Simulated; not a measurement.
# What other settings do to the phonons of TiGe (model cell, started as zinc blende)

Which inputs matter for the phonons of TiGe (model cell, started as zinc blende), and which break the run?

Main program and level: unnamed code; DFT PBE, scalar-relativistic, plane waves, PAW.

Most raw output is cut from this account.

The structure was built from a prototype and need not be the compound's stable phase.

## Step 1: Set-up

Symmetry: F-43m, No. 216, cubic system. Conventional cell: a = 5.846 Å, b = 5.846 Å, c = 5.846 Å, α = 90.00°, β = 90.00°, γ = 90.00°. Nearest to Ti lie 4 Ge at 2.53 Å. Ge has 4 Ti at 2.53 Å nearest. Farther neighbours are not listed.

## Step 2: Linear response at the zone centre

The cell comes from relaxations at this level that are not shown. The zone centre comes first: it holds the modes that light can see, as far as symmetry allows. No field response is asked.

The input, input.yaml:

```yaml
crystal:
  lattice:
    - [0.0, 2.9230550389, 2.9230550389]
    - [2.9230550389, 0.0, 2.9230550389]
    - [2.9230550389, 2.9230550389, 0.0]
  atoms:
    - { symbol: Ti, position: [0.0, 0.0, 0.0] }
    - { symbol: Ge, position: [0.25, 0.25, 0.25] }
kpoints:
  mp_grid: { grid: [12, 12, 12] }
hamiltonian:
  xc: pbe
scf:
  occupations: { method: gaussian, width: 0.01 }
output:
  eigenvalues: true
phonons:
  method: dfpt
```

The run is started by

```console
$ dft run input.yaml --threads 4 --pin off --max-ram 7168MiB --backend cpu --events-out ev --progress --plain --runs-dir out
```

Run time: 23 s. Hardware: 4 threads of Arm Neoverse N1, shared host; peak memory 0.71 GiB; 80 s of CPU time.

Numbers from this step:

| Quantity | Value |
| --- | --- |
| gap on the k-mesh | 0.2457 eV |
| volume per atom | 24.98 Å³ |
| sum-rule residual before enforcement | 3.95e-5 eV/Å² |
| point group | -43m |
| highest optical mode at the zone centre (no LO-TO term) | 243.1 cm⁻¹ |
| lowest optical zone-centre mode | 243.1 cm⁻¹ |

Without the LO-TO term. Patterns of degenerate modes are one choice out of their space. Modes at Γ, with each element's share of the kinetic energy:

```
mode  frequency (cm⁻¹)  symmetry  Ti %  Ge %
   1               0.0  acoustic    40    60
   2               0.0  acoustic    40    60
   3               0.0  acoustic    40    60
   4             243.1        T2    60    40
   5             243.1        T2    60    40
   6             243.1        T2    60    40
```

Displacements in mode 4 (243.1 cm⁻¹), the largest set to 1:
```
Ti1  0.00  1.00  0.00
Ge2  0.00 -0.66  0.00
```

Before it was imposed, the acoustic sum rule was missed by 4.0e-5 eV/Å². Small misses are needed for a sound result but don't prove that mesh and cutoff are converged. The lowest optical mode is real, 243 cm⁻¹.

## Step 3: The dispersion

Stability and thermal properties need the whole zone. Linear response on a 4×4×4 q mesh gives force constants as far as a supercell of that size would.

input.yaml: that of step 2 with these lines changed.

```diff
@@ -18 +18,8 @@
   method: dfpt
+  qmesh: [4, 4, 4]
+  temperatures: { t_max: 1000, t_step: 50 }
+  qpath:
+    path:
+      - [[0.0, 0.0, 0.0], [-0.5, -0.5, 0.0], [-0.375, -0.375, 0.25]]
+      - [[-0.375, 0.0, 0.375], [0.0, 0.0, 0.0], [0.0, 0.0, 0.5], [-0.5, -0.25, 0.25], [-0.5, -0.5, 0.0]]
+    npoints: 10
```

Elapsed: 12 min, on 4 threads; peak memory 3.4 GiB; 43 min of CPU time.

This step gave:

* sum-rule residual before enforcement: 3.86e-5 eV/Å²
* lowest frequency on the path: -37.85 cm⁻¹
* highest frequency on the path or at a solved wavevector: 282.9 cm⁻¹
* lowest mode on the q mesh (acoustic modes at Γ apart): -32.61 cm⁻¹

Frequencies (cm⁻¹) solved at each irreducible wavevector; negative means imaginary. Frequencies by wavevector, by row:

```
q in reciprocal lattice units  star  mode 1  mode 2  mode 3  mode 4  mode 5  mode 6
                        0 0 0     1       0       0       0   243.1   243.1   243.1
                     0 0 0.25     8     -23     -23    86.8   248.4   248.4   271.9
                     0 0 -0.5     4   -23.6   -23.6   129.3   248.8   253.8   253.8
                  0 0.25 0.25     6   -29.4   -29.4   100.5   241.9   241.9   267.4
                  0 0.25 -0.5    24   -32.6   -24.9   152.4   234.9     242   245.6
                 0 0.25 -0.25    12   -27.3   -24.8   135.1   237.5   249.5   250.8
                  0 -0.5 -0.5     3   -24.8   -24.8   175.6     219   235.8   235.8
              0.25 -0.5 -0.25     6   -30.6   -29.6   180.2   212.5   231.4   243.6
```

Symmetry leaves 8 wavevectors to solve. The lowest mode among them, the acoustic zeros apart, lies at q = (0, 0.25, -0.5) and is imaginary, 32.6i cm⁻¹, so the energy falls along it. Between them the interpolated path dips to 38i cm⁻¹.

## Step 4: Test: finite displacements in the unit cell alone

The change under test: finite displacements in the unit cell alone. Against the base run the input also has a cap on SCF iterations.

input.yaml, the sections that differ from step 3:

```yaml
scf:
  occupations: { method: gaussian, width: 0.01 }
  max_iter: 70
phonons:
  method: fd
# crystal, kpoints, hamiltonian, output: as in step 3
```

Elapsed: 0.02 s, on 4 threads; peak memory 0.15 GiB.

The input was rejected at the start.

The program's message: “Error: invalid value for `phonons.supercell`: required by the finite-displacement method on a deck with neither qmesh nor qpoints — the diagonal repeat sets the real-space truncation of the force cons …”

The fault put into the input: finite displacements without a supercell.

## Step 5: Test: a typed displacement of 0.0005 Å

The change under test: a typed displacement of 0.0005 Å. A short step drowns in force noise and a long one picks up anharmonic terms. Against the base run the input also has finite displacements, to which this key belongs, in place of linear response, in a 2×2×2 supercell.

input.yaml, the sections that differ from step 4:

```yaml
scf:
  occupations: { method: gaussian, width: 0.01 }
phonons:
  method: fd
  supercell: [2, 2, 2]
  temperatures: { t_max: 1000, t_step: 50 }
  qpath:
    path:
      - [[0.0, 0.0, 0.0], [-0.5, -0.5, 0.0], [-0.375, -0.375, 0.25]]
      - [[-0.375, 0.0, 0.375], [0.0, 0.0, 0.0], [0.0, 0.0, 0.5], [-0.5, -0.25, 0.25], [-0.5, -0.5, 0.0]]
    npoints: 10
  amplitude: 0.0005
# crystal, kpoints, hamiltonian, output: as in step 4
```

Run time: 3.4 min. Hardware: 4 threads; peak memory 3.2 GiB.

The run was cut off at the time limit after its SCF cycle had converged; no result of it is taken.

The program's message: “Warning: rende”

## Step 6: Test: response accuracy low

The change under test: response accuracy low. The key sets when the response loops end. Against the base run the input also has a 2×2×2 q mesh.

input.yaml: that of step 5 with these lines changed.

```diff
@@ -17,4 +17,4 @@
 phonons:
-  method: fd
-  supercell: [2, 2, 2]
+  method: dfpt
+  qmesh: [2, 2, 2]
   temperatures: { t_max: 1000, t_step: 50 }
@@ -25,2 +25,2 @@
     npoints: 10
-  amplitude: 0.0005
+  response_accuracy: low
```

The job ended after 1.9 min (4 threads; peak memory 1.3 GiB).

The run was cut off at the time limit after its SCF cycle had converged; no result of it is taken.

The program's message: “Warning: rende”

## Step 7: What came out

* highest optical mode at the zone centre (no LO-TO term), base: 243 cm⁻¹
* lowest optical zone-centre mode, base: 243 cm⁻¹

**Reading.** With finite displacements in the unit cell alone the run was refused at the start: finite displacements without a supercell. With a typed displacement of 0.0005 Å the run was stopped at its time limit after 204 s, which says nothing on the setting. With response accuracy low the run was stopped at its time limit after 116 s, which says nothing on the setting. The base run itself has imaginary modes: it ran to its end, but the structure is not a minimum. The program warns that the interpolation holds no quadrupole term, so branches close to Γ can be off in this crystal. The starting cell was built on a prototype and not taken from a measurement, so the phase need not exist. These are harmonic frequencies at zero temperature: anharmonic shifts, linewidths and thermal expansion are left out.

[Logs are printed without paths, hosts, clocks, repeated set-up lines and the standing remarks that a program may print on its own settings, such as how far it seeks lower states.]

[Hosts, paths, dates, database ids (printed as entryN), source tags and the programs' standing remarks are cut or masked in the printed files.]
